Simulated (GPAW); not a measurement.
# SnGe (honeycomb monolayer): G0W0 on several meshes in GPAW

Aim: the GW shift of SnGe (honeycomb monolayer) against the k mesh.

Program: GPAW 26.7.0. Level of theory: LDA and many-body steps on it, plane waves. Results are calculated unless marked as measured.

**1. Starting point**

The cell holds 2 atoms: 1 Sn and 1 Ge. Cell: a = 4.251 Å, b = 4.251 Å, c = 11.400 Å, α = 90.0°, β = 90.0°, γ = 120.0°. Vacuum lies along c.

As a file:

```xyz
2
Lattice="4.2515 0.0000 0.0000 -2.1257 3.6819 0.0000 0.0000 0.0000 11.4000" Properties=species:S:1:pos:R:3
Sn    0.0000    2.4546    5.3368
Ge    2.1257    1.2273    6.0632
```

The structure was relaxed with LDA. The runs that relaxed it are not among those shown.

**2. Empty states on the mesh, 6×6×1 mesh, 299 bands**

This step: GPAW 26.7.0; DFT, LDA, plane waves, PAW.

The sums over transitions need many empty states on a uniform mesh; this step solves for them.

run.py reads:

```python
import json
import numpy as np
from gpaw.mpi import world
from gpaw import GPAW

calc = GPAW('gs.gpw').fixed_density(kpts={'size': (6, 6, 1), 'gamma': True},
    parallel={'domain': 1, 'band': 1},
    txt='nscf.txt')
calc.diagonalize_full_hamiltonian(nbands=299)
calc.write('full.gpw', mode='all')
res = {}
kpts = calc.get_ibz_k_points()
res['kpts'] = kpts
res['eigenvalues'] = [calc.get_eigenvalues(kpt=k) for k in range(len(kpts))]
res['n_electrons'] = calc.get_number_of_electrons()

if world.rank == 0:
    with open('result.json', 'w') as f:
        json.dump(res, f, default=lambda x: x.tolist())
```

The run is started by

```console
mpirun -n 4 gpaw python run.py
```

Numbers of over 12 decimals in the logs are rounded to 6 here.

Output:

```text
Diagonalizing LCAO Hamiltonian
Converting LCAO to pw mode
convergence criteria:
- Maximum integral of absolute [eigenst]ate change: 4e-08 eV^2 / valence electron
maximum number of iterations: 100

SCF iterations
|iter     |     time |      energy | eigst |  dens |
|iter:   1|  |             | +1.02 |       |
|iter:   2|  |             | +0.04 |       |
|iter:   3|  |             | -0.57 |       |
[...]
|iter:   9|  |             | -6.21 |       |
|iter:  10|  |             | -7.23 |       |
|iter:  11|  |             | -7.98c|       |
SCF steps: 11
  __  _  _
 | _ |_)|_||  |
 |__||  | ||/\| - 26.7.0

Input parameters:
  mode=PW(ecut=450.000000),
  convergence={'density': 1e-06, 'bands': -3},
  gpts=array([21, 21, 56]),
  kpts=MonkhorstPack(size=(6, 6, 1), gamma=True),
  maxiter=100,
  nbands=16,
  occupations=Occupations(name='fermi-dirac', width=0.001, fixmagmom=False),
  parallel={'domain': 1, 'band': 1},
  xc=XC(name='LDA')
Matrix size: 3861x3861
# Writing to full.gpw (mode='all')
  [... matrices ...]

timing:  # [seconds]
  Total: 110.006  # ━━━━━━━━━━━━━━━━━━━━━━━━━━━━━━━━━━━━━━━━━━━━━━━━━━━━━━━━━
```

Run time: 1.9 min. Hardware: 4 MPI ranks of Arm Neoverse V1, shared host; peak memory 5 GiB.

Numbers from this step:

* gap: 0.2069 eV
* k of the valence top: 0.3333, 0.3333, 0
* k of the conduction bottom: 0.3333, 0.3333, 0
* least direct gap: 0.2069 eV
* k points computed: 7
* lowest point of the top converged band, above the valence top: 77.5984 eV

On this mesh the gap is 0.207 eV.

**3. 6×6×1**

G0W0 replaces the xc potential by the self-energy, built once from these orbitals. Only a window of levels is corrected, while the sums run over the empty bands that the input names.

This step: G0W0 on LDA, plane waves, PAW.

run.py reads:

```python
import json
import numpy as np
from gpaw.mpi import world
from gpaw.response.g0w0 import G0W0

gw = G0W0('full.gpw',
    filename='gw',
    kpts=[0, 4],
    bands=(7, 11),
    ecut=24,
    nbands=47,
    truncation='2D',
    integrate_gamma='sphere',
    q0_correction=True,
    frequencies={'type': 'nonlinear', 'domega0': 0.15, 'omega2': 15.0},
    eta=0.1,
    nblocksmax=True)
gw.calculate()
res = {mode: {k: v for k, v in r.items() if k != 'sigma_eskwn'}
       for mode, r in gw.all_results.items()}

if world.rank == 0:
    with open('result.json', 'w') as f:
        json.dump(res, f, default=lambda x: x.tolist())
```

The run is started by

```console
mpirun -n 4 gpaw python run.py
```

Output:

```text
Using integrator: PointIntegrator
NonLinearFrequencyDescriptor(from 0.000 to 42.962 eV, 132 points)
Nonperiodic BCs:  [False False  True]
Using integrator: PointIntegrator
NonLinearFrequencyDescriptor(from 0.000 to 42.962 eV, 132 points)
Nonperiodic BCs:  [False False  True]
Applying analytical 2D correction to W:
    Evaluating Gamma point contribution to W on a 17x17x1 grid
  ___  _ _ _
 |   || | | |
 | | || | | |
 |__ ||_____|
 |___|

BZ k-points: Symmetries present (total): 6

  [... matrices ...]
36 k-points: 6 x 6 x 1 Monkhorst-Pack grid + [1/12,1/12,0.000000]
7 k-points in the irreducible part of the Brillouin zone
       k-points in crystal coordinates                weights
   0:     0.00000000    0.00000000    0.00000000          1/36
   1:     0.16666667    0.00000000    0.00000000          6/36
   2:     0.33333333   -0.16666667    0.00000000          6/36
   3:     0.33333333    0.00000000    0.00000000          6/36
   4:     0.33333333    0.33333333    0.00000000          2/36
   5:     0.50000000    0.33333333    0.00000000         12/36
   6:     0.50000000    0.50000000    0.00000000          3/36

Distributing spins, k-points and bands (1 x 2 x 4) over 1 process
Number of blocks: 4

Quasi particle states:
k-points (IBZ indices): [0, 4]
Band range: (7, 11)
  [... matrices ...]
Computational parameters:
Plane wave cut-off: 24 eV
Number of bands: 47
Coulomb cutoff: 2D
Broadening: 0.1 eV

fxc modes: GW
Kernel: RPA
Using full-frequency real axis integration
Summing all q:

Calculating screened Coulomb potential
2D Coulomb truncation
NonLinearFrequencyDescriptor(from 0.000 to 42.962 eV, 132 points)
Removing empty qpoint cache files...

Calculating chi0 body with:
    Ground state adapter containing:
    Number of spins: 1
    Number of kpoints: 36
    Number of irreducible kpoints: 7
    Number of completely occupied states: 9
    Number of partially occupied states: 9
    Occupied states memory: 3.391479 M / cpu

    Linear response parametrization:
    q_c: [1.3877787807814457e-17, 1.3877787807814457e-17, 0.0]
    Number of frequency points: 132
    Planewave cutoff: 24.0
    Number of bands: 47
    Number of planewaves: 51
    Broadening (eta): 0.1
    comm.size: 4
    kncomm.size: 1
    blockcomm.size: 4

    Memory estimate of potentially large arrays:
        chi0_wGG: 1.309708 M / cpu
Integrating chi0 body.

Symmetries of q_c:
    Direct symmetries (Uq -> q): 6
    Indirect symmetries (TUq -> q): 6
In total 12 allowed symmetries.

  [... matrices ...]
7 groups of equivalent kpoints. 80.555556% reduction.

Integral kind: spectral function
Integrating chi0 head and wings.

Symmetries of q_c:
    Direct symmetries (Uq -> q): 6
    Indirect symmetries (TUq -> q): 6
In total 12 allowed symmetries.

  [... matrices ...]
7 groups of equivalent kpoints. 80.555556% reduction.

Integral kind: spectral function wings

Calculating chi0 body with:
    Ground state adapter containing:
    Number of spins: 1
    Number of kpoints: 36
    Number of irreducible kpoints: 7
    Number of completely occupied states: 9
    Number of partially occupied states: 9
[... the further q-points ...]

Results:
f:      Occupation numbers
eps:     KS-eigenvalues [eV]
vxc:     KS vxc [eV]
exx:     Exact exchange [eV]
sigma:   Self-energies [eV]
dsigma:  Self-energy derivatives
Z:       Renormalization factors
qp:      QP-energies [eV]

k-point 0 (0): (0.000, 0.000, 0.000)                GW
band       f     eps     vxc     exx   sigma  dsigma       Z      qp
                                                                   GW
   7   1.000  -1.922 -14.156 -15.001   1.609  -0.535   0.651  -1.424
   8   1.000  -1.922 -14.156 -15.001   1.609  -0.535   0.651  -1.424
   9   0.000  -1.197 -14.058 -10.211  -2.157  -0.535   0.652  -0.096
  10   0.000   0.619  -7.385  -4.017  -2.837  -0.633   0.612   0.944

k-point 1 (4): (0.333, 0.333, 0.000)                GW
band       f     eps     vxc     exx   sigma  dsigma       Z      qp
                                                                   GW
   7   1.000  -5.061 -11.675 -14.070   2.868  -0.784   0.561  -4.796
   8   1.000  -1.701 -11.313 -11.130   0.442  -0.581   0.633  -1.306
   9   0.000  -1.495 -11.034  -8.475  -1.576  -0.598   0.626  -0.879
  10   0.000   2.448  -7.705  -3.877  -3.205  -0.474   0.678   2.872
```

It took 21 s on 4 MPI ranks; peak memory 1.6 GiB; 82 s of CPU time.

This step gave:

```
G0W0 gap on the points computed              : 0.4268 eV
least direct G0W0 gap on the computed points : 0.4268 eV
Z at the valence top                         : 0.6326
Z at the conduction bottom                   : 0.6259
starting gap on the mesh                     : 0.2069 eV
k of the valence top                         : 0.3333, 0.3333, 0
k of the conduction bottom                   : 0.3333, 0.3333, 0
```

The gap on the mesh goes from 0.21 eV to 0.43 eV, a correction of +0.22 eV.

**4. Empty states on the mesh, 9×9×1 mesh, 57 bands**

This step: DFT, LDA, plane waves, PAW.

run.py reads:

```python
import json
import numpy as np
from gpaw.mpi import world
from gpaw import GPAW

calc = GPAW('gs.gpw').fixed_density(kpts={'size': (9, 9, 1), 'gamma': True},
    nbands=66,
    convergence={'bands': 57},
    txt='nscf.txt')
calc.write('full.gpw', mode='all')
res = {}
kpts = calc.get_ibz_k_points()
res['kpts'] = kpts
res['eigenvalues'] = [calc.get_eigenvalues(kpt=k) for k in range(len(kpts))]
res['n_electrons'] = calc.get_number_of_electrons()

if world.rank == 0:
    with open('result.json', 'w') as f:
        json.dump(res, f, default=lambda x: x.tolist())
```

The run is started by

```console
mpirun -n 4 gpaw python run.py
```

Output:

```text
Diagonalizing LCAO Hamiltonian
Converting LCAO to pw mode
convergence criteria:
- Maximum integral of absolute [eigenst]ate change: 4e-08 eV^2 / valence electron
maximum number of iterations: 100

SCF iterations
|iter     |     time |      energy | eigst |  dens |
|iter:   1|  |             | +3.83 |       |
|iter:   2|  |             | +2.40 |       |
|iter:   3|  |             | +1.35 |       |
[...]
|iter:  11|  |             | -6.95 |       |
|iter:  12|  |             | -7.37 |       |
|iter:  13|  |             | -7.91c|       |
SCF steps: 13
  __  _  _
 | _ |_)|_||  |
 |__||  | ||/\| - 26.7.0

Input parameters:
  mode=PW(ecut=450.000000),
  convergence={'bands': 57},
  gpts=array([21, 21, 56]),
  kpts=MonkhorstPack(size=(9, 9, 1), gamma=True),
  maxiter=100,
  nbands=66,
  occupations=Occupations(name='fermi-dirac', width=0.001, fixmagmom=False),
  parallel={},
  xc=XC(name='LDA')
# Writing to full.gpw (mode='all')
  [... matrices ...]

timing:  # [seconds]
  Total: 0.047  # ━━━━━━━━━━━━━━━━━━━━━━━━━━━━━━━━━━━━━━━━━━━━━━━━━━━━━━━━━━━
```

Elapsed: 19 s, on 4 MPI ranks; peak memory 0.83 GiB; 74 s of CPU time.

This step gave:

```
gap                                                           : 0.2069 eV
k of the valence top                                          : 0.3333, 0.3333, 0
k of the conduction bottom                                    : 0.3333, 0.3333, 0
least direct gap                                              : 0.2069 eV
k points computed                                             : 12
lowest point of the top converged band, above the valence top : 22.75 eV
```

On this mesh the gap is 0.207 eV.

**5. 9×9×1**

This step: G0W0 on LDA, plane waves, PAW.

run.py reads:

```python
import json
import numpy as np
from gpaw.mpi import world
from gpaw.response.g0w0 import G0W0

gw = G0W0('full.gpw',
    filename='gw',
    kpts=[0, 6],
    bands=(7, 11),
    ecut=24,
    nbands=47,
    truncation='2D',
    integrate_gamma='sphere',
    q0_correction=True,
    frequencies={'type': 'nonlinear', 'domega0': 0.15, 'omega2': 15.0},
    eta=0.1,
    nblocksmax=True)
gw.calculate()
res = {mode: {k: v for k, v in r.items() if k != 'sigma_eskwn'}
       for mode, r in gw.all_results.items()}

if world.rank == 0:
    with open('result.json', 'w') as f:
        json.dump(res, f, default=lambda x: x.tolist())
```

The run is started by

```console
mpirun -n 4 gpaw python run.py
```

Output:

```text
Using integrator: PointIntegrator
NonLinearFrequencyDescriptor(from 0.000 to 43.686 eV, 133 points)
Nonperiodic BCs:  [False False  True]
Using integrator: PointIntegrator
NonLinearFrequencyDescriptor(from 0.000 to 43.686 eV, 133 points)
Nonperiodic BCs:  [False False  True]
Applying analytical 2D correction to W:
    Evaluating Gamma point contribution to W on a 11x11x1 grid
  ___  _ _ _
 |   || | | |
 | | || | | |
 |__ ||_____|
 |___|

BZ k-points: Symmetries present (total): 6

  [... matrices ...]
81 k-points: 9 x 9 x 1 Monkhorst-Pack grid
12 k-points in the irreducible part of the Brillouin zone
       k-points in crystal coordinates                weights
   0:     0.00000000    0.00000000    0.00000000          1/81
   1:     0.11111111    0.00000000    0.00000000          6/81
   2:     0.22222222   -0.11111111    0.00000000          6/81
[...]
9:     0.44444444    0.00000000    0.00000000          6/81
          ...
  11:     0.44444444    0.44444444    0.00000000          6/81

Distributing spins, k-points and bands (1 x 2 x 4) over 1 process
Number of blocks: 4

Quasi particle states:
k-points (IBZ indices): [0, 6]
Band range: (7, 11)
  [... matrices ...]
Computational parameters:
Plane wave cut-off: 24 eV
Number of bands: 47
Coulomb cutoff: 2D
Broadening: 0.1 eV

fxc modes: GW
Kernel: RPA
Using full-frequency real axis integration
Summing all q:

Calculating screened Coulomb potential
2D Coulomb truncation
NonLinearFrequencyDescriptor(from 0.000 to 43.686 eV, 133 points)
Removing empty qpoint cache files...

Calculating chi0 body with:
    Ground state adapter containing:
    Number of spins: 1
    Number of kpoints: 81
    Number of irreducible kpoints: 12
    Number of completely occupied states: 9
[...]
q_c: [0.0, 0.0, 0.0]
    Number of frequency points: 133
    Planewave cutoff: 24.0
    Number of bands: 47
    Number of planewaves: 51
    Broadening (eta): 0.1
    comm.size: 4
    kncomm.size: 1
    blockcomm.size: 4

    Memory estimate of potentially large arrays:
        chi0_wGG: 1.319630 M / cpu
Integrating chi0 body.

Symmetries of q_c:
    Direct symmetries (Uq -> q): 6
    Indirect symmetries (TUq -> q): 6
In total 12 allowed symmetries.

  [... matrices ...]
12 groups of equivalent kpoints. 85.185185% reduction.

Integral kind: spectral function
Integrating chi0 head and wings.

Symmetries of q_c:
    Direct symmetries (Uq -> q): 6
    Indirect symmetries (TUq -> q): 6
In total 12 allowed symmetries.

  [... matrices ...]
12 groups of equivalent kpoints. 85.185185% reduction.

Integral kind: spectral function wings

Calculating chi0 body with:
    Ground state adapter containing:
    Number of spins: 1
    Number of kpoints: 81
    Number of irreducible kpoints: 12
    Number of completely occupied states: 9
    Number of partially occupied states: 9
    Occupied states memory: 3.391479 M / cpu

[... the further q-points ...]

Results:
f:      Occupation numbers
eps:     KS-eigenvalues [eV]
vxc:     KS vxc [eV]
exx:     Exact exchange [eV]
sigma:   Self-energies [eV]
dsigma:  Self-energy derivatives
Z:       Renormalization factors
qp:      QP-energies [eV]

k-point 0 (0): (0.000, 0.000, 0.000)                GW
band       f     eps     vxc     exx   sigma  dsigma       Z      qp
                                                                   GW
   7   1.000  -1.922 -14.156 -14.865   1.500  -0.561   0.641  -1.415
   8   1.000  -1.922 -14.156 -14.865   1.500  -0.561   0.641  -1.415
   9   0.000  -1.197 -14.058 -10.426  -1.948  -0.528   0.654  -0.096
[...]
k-point 1 (6): (0.333, 0.333, 0.000)                GW
band       f     eps     vxc     exx   sigma  dsigma       Z      qp
                                                                   GW
[...]
9   0.000  -1.495 -11.034  -8.727  -1.342  -0.611   0.621  -0.895
  10   0.000   2.448  -7.705  -3.873  -3.208  -0.528   0.654   2.857
```

It took 53 s on 4 MPI ranks; peak memory 1.7 GiB.

This step gave:

```
G0W0 gap on the points computed              : 0.4133 eV
least direct G0W0 gap on the computed points : 0.4133 eV
Z at the valence top                         : 0.6159
Z at the conduction bottom                   : 0.6209
starting gap on the mesh                     : 0.2069 eV
k of the valence top                         : 0.3333, 0.3333, 0
k of the conduction bottom                   : 0.3333, 0.3333, 0
```

Against G0W0 in GPAW (6×6×1 mesh, 47 bands, screening to 24 eV, full frequency, Hilbert transform), the gap moves by −0.013 eV.

**6. The runs together**

Times are wall times on 4 MPI ranks of Arm Neoverse V1, shared host, good to a factor of about two.

| run | mesh | bands | screening cutoff (eV) | DFT gap (eV) | gap on the mesh (eV) | direct (eV) | time |
| --- | --- | --- | --- | --- | --- | --- | --- |
| 6×6×1 | 6×6×1 | 47 | 24 | 0.207 | 0.427 | 0.427 | 21 s |
| 9×9×1 | 9×9×1 | 47 | 24 | 0.207 | 0.413 | 0.413 | 53 s |

**7. Summary of results**

```yaml
6x6x1: 0.427 eV
9x9x1: 0.413 eV
known_limits: not at the basis limit; no spin-orbit coupling
```

**Reading.** 9×9×1: −0.013 eV against 6×6×1. Bands and cutoff are finite, so the gap is not at the basis limit. The miss can reach some tenths of an eV and take either sign; the mesh is an error of its own. These stock PAW sets were not made for GW; the filled d or f shell of Ge lies in the frozen core, which bears on start and correction. In the G0W0 runs levels were corrected at 2 k points alone, so a gap called «on the mesh» is the least over those, and an edge elsewhere would be missed. Mesh or cutoff lie under what a gap needs, so these runs test behaviour and cost; their gaps are not to be quoted. The many-body steps are scalar-relativistic: spin-orbit coupling is not in them.

[Paths, hosts, dates, memory and timing lines, banners, echoed tables and standing remarks are left out of the program output.]

[Logs are printed without paths, hosts, clocks, repeated set-up lines and the standing remarks that a program may print on its own settings, such as how far it seeks lower states.]

[Runs of the session that timed out or met a known fault of the program may be left out.]

[Hosts, paths, dates, database ids (printed as entryN), source tags and the programs' standing remarks are cut or masked in the printed files.]
